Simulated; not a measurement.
# Simulated STM of 1T-CoClI, 2 layers, AA, part 5 of 5

What would an STM show on 1T-CoClI, 2 layers, AA at several biases?

Plane-wave DFT, r2SCAN-D4, built-in PAW (the session's first sound run).

So far, decay constant at -1.5 V (Å⁻¹): step 3 (images and spectra, r2SCAN-D4) 1.55; step 4 (another functional: hamiltonian.xc = "rpbe") 1.48; step 5 (another functional: hamiltonian.xc = "lda") 1.48.

**7. Varying the input: scf.algorithm = "direct_min"**

Level of this step: plane-wave DFT, r2SCAN-D4, built-in PAW; Tersoff-Hamann images.

Another changed input: it repeats the earlier run that gave the images with scf.algorithm to direct_min; its output block differs too.

Contents of input.yaml:

```yaml
crystal:
  lattice:
    - [3.8104968541, 0.0, 0.0]
    - [-1.905248427, 3.2999870767, 0.0]
    - [0.0, 0.0, 26.0768456913]
  atoms:
    - { symbol: I, position: [0.6666666667, 0.3333333333, 0.3259596694], spin: 0.17 }
    - { symbol: Co, position: [0.0, 0.0, 0.3896969245], spin: 2.54 }
    - { symbol: Cl, position: [0.3333333333, 0.6666666667, 0.4349824617], spin: 0.12 }
    - { symbol: I, position: [0.6666666667, 0.3333333333, 0.5648431412], spin: -0.17 }
    - { symbol: Co, position: [0.0, 0.0, 0.6285468759], spin: -2.54 }
    - { symbol: Cl, position: [0.3333333333, 0.6666666667, 0.6740403306], spin: -0.12 }
magnetization:
  spin_polarized: true
kpoints:
  mp_grid: { grid: [18, 18, 1] }
hamiltonian:
  xc: r2scan
  dispersion: d4
scf:
  occupations: { method: fermi_dirac, width: 0.05 }
  convergence: { dr2_threshold: 1.0e-09 }
  n_extra_bands: 13
  algorithm: direct_min
efield:
  axis: 3
  dipole_correction: true
  ramp_position: 0.97
  ramp_width: 0.06
output:
  band_densities: [{ e_range: [-1.5, 0] }, { e_range: [0, 1.5] }]
  write_potential: true
  write_density: true
  volumetric_format: npy
```

Launch:

```
$ dft run input.yaml --threads 4 --pin off --max-ram 12288MiB --backend cpu --events-out ev --progress --plain --runs-dir out
```

Numbers of over 12 decimals in the logs are rounded to 6 here.

The program printed:

```text
[...]
Crystal: 6 atoms, lattice volume = 327.906 Å³
Basis set: ecut = 500 eV, 8201 PW (Γ), exchange–correlation on 120×120×768 points (64 copies of the dense FFT grid, shifted against one another)
Bands: 54, of which v1, the nominal top of the filled ones, is band 41 counted from 1 (40 counted from 0)
Symmetry: 6 space group operations
k-points: 37 of 324 (time reversal used)
[...]
Starting moments: Σ|m| = 5.66 μB on 6 of 6 sites
[...]
SCF iter  15: F=-27490.097702 eV  HF=-27490.097702 eV  |F-HF|=9.09e-11  |Δ(HF+E_count)|=  7.28e-12  Δρ=5.61e-8 (↑5.61e-8 ↓4.88e-8)  dr2=3.02e-11  dr2_τ=2.80e-13  dr2_m=1.49e-12  M=-0.000 μB ∫|m|=6.104 μB  ethr=2.44e-12 (applied; sched 1.00e-12)  p=-0.059 e·Å  D=-3.25e-2 V/Å  ΔV_dip=0.85 eV  dr2_dipole=3.68e-13  V_vac-E_F(+/−)=5.92/5.07 eV  ⟨swp⟩=3.1  Hψ=7407  notcnv=0
SCF 1 converged in 15 iterations: F = -27490.097702 eV  dr2 = 3.02e-11
[...]
Symmetry: 2 space group operations
k-points: 91 of 324 (time reversal used)
[...]
SCF iter   1: F=—  HF=-27490.097702 eV  |F-HF|=—  |Δ(HF+E_count)|=         —  Δρ=3.02e-7 (↑3.02e-7 ↓2.99e-7)  dr2=3.07e-10  dr2_τ=8.94e-12  dr2_m=1.28e-10  M=-0.000 μB ∫|m|=6.104 μB  ethr=3.82e-12 (applied; sched 1.00e-12)  p=-0.059 e·Å  D=-3.25e-2 V/Å  ΔV_dip=0.85 eV  dr2_dipole=3.06e-13  V_vac-E_F(+/−)=5.92/5.07 eV  ⟨swp⟩=7.7  Hψ=47364  notcnv=0
[...]
SCF converged after 15 iterations
Magnetization: -0.0000 μB (41.0000 up, 41.0000 down)
Absolute magnetization: 6.1003 μB (∫|ρ↑−ρ↓|, with the PAW one-centre terms)
[...]
Per-site moments (μB) at R_I (Å): [(0.169504, 1.137366), (2.541597, 1.029970), (0.120965, 1.029970), (-0.166875, 1.137148), (-2.544397, 1.031030), (-0.122211, 1.031030)]
Free energy (F): -27490.097702 eV
[...]
Internal energy: -27490.097133 eV  (E = F + TS)
E sigma→0 (E₀):  -27490.097418 eV
Entropy (-TS):   -0.000569 eV (-0.095 meV/atom)
Fermi energy:    0.368973 eV
Dipole field:    D = -0.032489 V/Å  (p = -0.058874 e·Å, saw-weighted, corrected)
Work function:   Φ+ = 5.9218 eV   Φ− = 5.0745 eV
[...]
--- Band table (eV; the first three rows and the last of 74) ---
  k-point 0 ↑: bands = [... 37 lower, -0.4793, -0.4793, -0.1884, -0.1884, 1.1447, 2.4039, 2.4039, 3.5746, ... 9 higher]
  k-point 1 ↑: bands = [... 37 lower, -0.5937, -0.4682, -0.3545, -0.2182, 1.1714, 2.3196, 2.3826, 3.6806, ... 9 higher]
  k-point 2 ↑: bands = [... 37 lower, -0.8122, -0.7719, -0.4431, -0.2976, 1.2200, 2.1380, 2.3267, 3.9630, ... 9 higher]
  k-point 36 ↓: bands = [... 37 lower, -1.4508, -1.1454, -0.9693, -0.6845, 0.6444, 1.3049, 1.7509, 4.7774, ... 9 higher]
--- Band densities, each state counted as filled ---
  window                                       electrons  max residual (eV)  cut levels
  e_range: [-1.5, 0]                 2.891975 + 2.756173             1.8e-5           0
  e_range: [0, 1.5]                  1.413580 + 2.919753             4.4e-4           0
```

The job ended after 9.2 min (4 threads of Arm Neoverse V1, shared host; peak memory 5.9 GiB; 36 min of CPU time).

Numbers from this step:

```
energy at zero smearing        : -27490.0974 eV
site moments                   : 0.1695, 2.542, 0.1210, -0.1669, -2.544, -0.1222 μB
dipole along the normal        : -0.05887 e·Å
decay constant at -1.5 V       : 1.554 Å⁻¹
decay constant at +1.5 V       : 1.302 Å⁻¹
step between the vacuum levels : 0.8472 eV
```

Tip height over the top atom over a1 and a2. Constant current at the density 4.156e-05 e/Å^3, sample bias -1.5 V.

Values in Å, 12 rows by 16 columns, each cell a mean:
```
2.25 2.30 2.38 2.45 2.52 2.56 2.60 2.61 2.61 2.58 2.55 2.49 2.42 2.34 2.27 2.23
2.32 2.40 2.49 2.56 2.62 2.66 2.68 2.68 2.66 2.63 2.58 2.51 2.43 2.34 2.28 2.27
2.41 2.50 2.58 2.65 2.69 2.72 2.73 2.72 2.69 2.64 2.58 2.49 2.40 2.32 2.29 2.33
2.49 2.57 2.64 2.70 2.73 2.74 2.74 2.72 2.68 2.62 2.54 2.45 2.36 2.30 2.32 2.39
2.54 2.62 2.68 2.72 2.74 2.74 2.72 2.69 2.63 2.56 2.47 2.37 2.30 2.29 2.35 2.44
2.56 2.63 2.68 2.70 2.71 2.70 2.67 2.63 2.56 2.47 2.37 2.28 2.25 2.29 2.37 2.47
2.55 2.61 2.64 2.66 2.65 2.63 2.58 2.52 2.44 2.34 2.25 2.20 2.21 2.29 2.38 2.48
2.51 2.56 2.58 2.58 2.56 2.53 2.47 2.40 2.31 2.23 2.17 2.16 2.20 2.29 2.37 2.45
2.44 2.47 2.48 2.47 2.44 2.40 2.34 2.28 2.22 2.18 2.17 2.18 2.23 2.28 2.34 2.40
2.36 2.37 2.37 2.35 2.33 2.31 2.29 2.27 2.26 2.26 2.26 2.26 2.27 2.29 2.31 2.34
2.27 2.27 2.28 2.29 2.31 2.33 2.36 2.38 2.39 2.39 2.38 2.36 2.33 2.31 2.29 2.27
2.22 2.24 2.28 2.33 2.39 2.44 2.48 2.50 2.51 2.50 2.47 2.44 2.38 2.33 2.27 2.24
```
Columns: a1 from 0 to 0.967; rows upwards: a2 from 0 to 0.967.

Tip height over the top atom over a1 and a2. Constant current at the density 3.053e-05 e/Å^3, sample bias -1.5 V, tip polarisation 0.4 along the up spin.

Ten even steps from '0' (2.18 Å) to '9' (2.74 Å), each cell a mean:
```
111233455666777777666544332111
122344566777788877766554332111
223455677888888888776554332111
334566788899999888776554322222
345667889999999988776544322223
456778899999999988776543322233
566788999999999987765443222234
567789999999999887665432222344
667889999999998876654322222345
677889999999888766543221122345
677888999998877655432111123445
677888888887766543321001123445
667778887777655432110000123445
566777777665544321100000123345
556666666554432210000001123344
455555554443321100000001122334
444444443332211111000111122333
333333332222221111111112222223
222222222222222222222222222222
111112222233334444443333222211
111112223344455555544433322111
111122334455566666655443322111
```
Columns: a1 from 0 to 0.967; rows upwards: a2 from 0 to 0.967.

Tip height over the top atom over a1 and a2. Constant current at the density 2.515e-05 e/Å^3, sample bias +1.5 V.

Ten even steps from '0' (2.24 Å) to '9' (2.78 Å), each cell a mean:
```
000011234455666666554332110000
000122345667777776655432110000
001234556778888877665432110000
112345677888998887665432100000
123456788999999887665432100001
234567889999999887654322100012
345678899999999887654321101122
456788999999998876543221111123
567788999999988766543211111234
567788999999887665432111112234
567788888888776654322111112344
566777888777665443211101122344
556677777666554332110001122344
455566665554433221100001122334
444444444433322111000001112233
333333333322211110000001111222
222222222111111111111111111112
111111111111111111111111111111
000000000011112222222111100000
000000000112223333332221100000
000000011223344444433321100000
000000112334455555544322100000
```
Columns: a1 from 0 to 0.967; rows upwards: a2 from 0 to 0.967.

Tip height over the top atom over a1 and a2. Constant current at the density 3.498e-05 e/Å^3, sample bias +1.5 V, tip polarisation 0.4 along the up spin.

Values in Å, 12 rows by 16 columns, each cell a mean:
```
2.25 2.27 2.33 2.41 2.49 2.55 2.60 2.62 2.61 2.58 2.53 2.45 2.37 2.30 2.26 2.24
2.28 2.35 2.44 2.53 2.61 2.66 2.69 2.70 2.67 2.63 2.56 2.47 2.37 2.30 2.26 2.25
2.37 2.47 2.56 2.65 2.71 2.74 2.75 2.74 2.70 2.64 2.55 2.46 2.36 2.29 2.27 2.30
2.46 2.56 2.65 2.71 2.76 2.78 2.77 2.74 2.69 2.62 2.52 2.42 2.34 2.29 2.30 2.36
2.54 2.62 2.69 2.74 2.77 2.77 2.75 2.71 2.64 2.56 2.46 2.37 2.32 2.31 2.35 2.44
2.57 2.64 2.69 2.72 2.73 2.72 2.69 2.64 2.56 2.48 2.39 2.33 2.30 2.33 2.39 2.48
2.55 2.61 2.64 2.66 2.65 2.63 2.59 2.53 2.45 2.38 2.32 2.29 2.30 2.34 2.41 2.48
2.50 2.54 2.56 2.56 2.54 2.51 2.47 2.41 2.36 2.31 2.28 2.28 2.30 2.34 2.39 2.45
2.41 2.42 2.43 2.42 2.40 2.38 2.35 2.32 2.30 2.29 2.28 2.29 2.30 2.32 2.35 2.38
2.32 2.32 2.32 2.31 2.31 2.30 2.30 2.31 2.32 2.33 2.32 2.32 2.31 2.30 2.30 2.31
2.25 2.25 2.26 2.27 2.29 2.32 2.36 2.39 2.41 2.41 2.40 2.36 2.33 2.29 2.27 2.26
2.24 2.24 2.26 2.30 2.35 2.42 2.47 2.51 2.52 2.50 2.47 2.41 2.35 2.29 2.26 2.24
```
Columns: a1 from 0 to 0.967; rows upwards: a2 from 0 to 0.967.

```
                                                     quantity  this run  earlier run  difference
                                dipole along the normal (e·Å)  -0.05887     -0.05887      2.9e-7
                               decay constant at -1.5 V (Å⁻¹)     1.554        1.554     -1.3e-6
               corrugation at -1.5 V, setpoint from 2.5 Å (Å)    0.6085       0.6085     -3.3e-7
corrugation at -1.5 V, setpoint from 2.5 Å, polarised tip (Å)    0.5586       0.5586     -5.5e-7
                               decay constant at +1.5 V (Å⁻¹)     1.302        1.302      6.2e-5
               corrugation at +1.5 V, setpoint from 2.5 Å (Å)    0.5455       0.5455      1.0e-6
```

Nothing in the table moves by 0.01 in its unit (for the dipole 0.5 % and 5e-5 e·Å). The run took 16 SCF cycles against 23.

**8. Outcome**

| Item | Value |
| --- | --- |
| filled states, sample bias -1 V, setpoint the mean density at 2.5 Å | corrugation 0.39 Å, highest over Cl |
| filled states, sample bias -1 V, setpoint the mean density at 4 Å | corrugation 0.13 Å, highest over Cl |
| filled states, sample bias -1.5 V, setpoint the mean density at 2.5 Å | corrugation 0.61 Å, highest over Cl |
| filled states, sample bias -1.5 V, setpoint the mean density at 4 Å | corrugation 0.29 Å, highest over Cl |
| filled states, sample bias -2.5 V, setpoint the mean density at 2.5 Å | corrugation 0.68 Å, highest over Cl |
| filled states, sample bias -2.5 V, setpoint the mean density at 4 Å | corrugation 0.26 Å, highest over Cl |
| empty states, sample bias +1 V, setpoint the mean density at 2.5 Å | corrugation 0.90 Å, highest over Cl |
| empty states, sample bias +1 V, setpoint the mean density at 4 Å | corrugation 0.26 Å, highest over Cl |
| empty states, sample bias +1.5 V, setpoint the mean density at 2.5 Å | corrugation 0.55 Å, highest over Cl |
| empty states, sample bias +1.5 V, setpoint the mean density at 4 Å | corrugation 0.30 Å, highest over Cl |
| empty states, sample bias +2.5 V, setpoint the mean density at 2.5 Å | corrugation 0.38 Å, highest over Cl |
| empty states, sample bias +2.5 V, setpoint the mean density at 4 Å | corrugation 0.13 Å, highest over Cl |

In words: The bright spots lie over Cl in the filled states and over Cl in the empty states, with corrugations from 0.13 to 0.90 Å. Between 3 and 5 Å the density falls as exp(−2κz) with κ from 1.23 to 1.55 Å⁻¹, so the current drops by a factor of 12 to 22 per ångström. A spin-polarised tip changes the corrugation; over all biases run the largest change is from 0.39 to 0.45 Å. Biases count from the Fermi level of the run, which lies in the gap, so windows that don't reach a band edge give no image. The Tersoff-Hamann model takes an s-wave tip and leaves out forces between tip and sample. Images nearer than 3 Å are at the edge of what it can describe. The magnetic order is the one reached from the typed start; other orders were not compared. Spin-orbit coupling is left out, which matters for the bands of elements this heavy.

[Logs are printed without paths, hosts, clocks, repeated set-up lines and the standing remarks that a program may print on its own settings, such as how far it seeks lower states.]

[Hosts, paths, dates, database ids (printed as entryN), source tags and the programs' standing remarks are cut or masked in the printed files.]
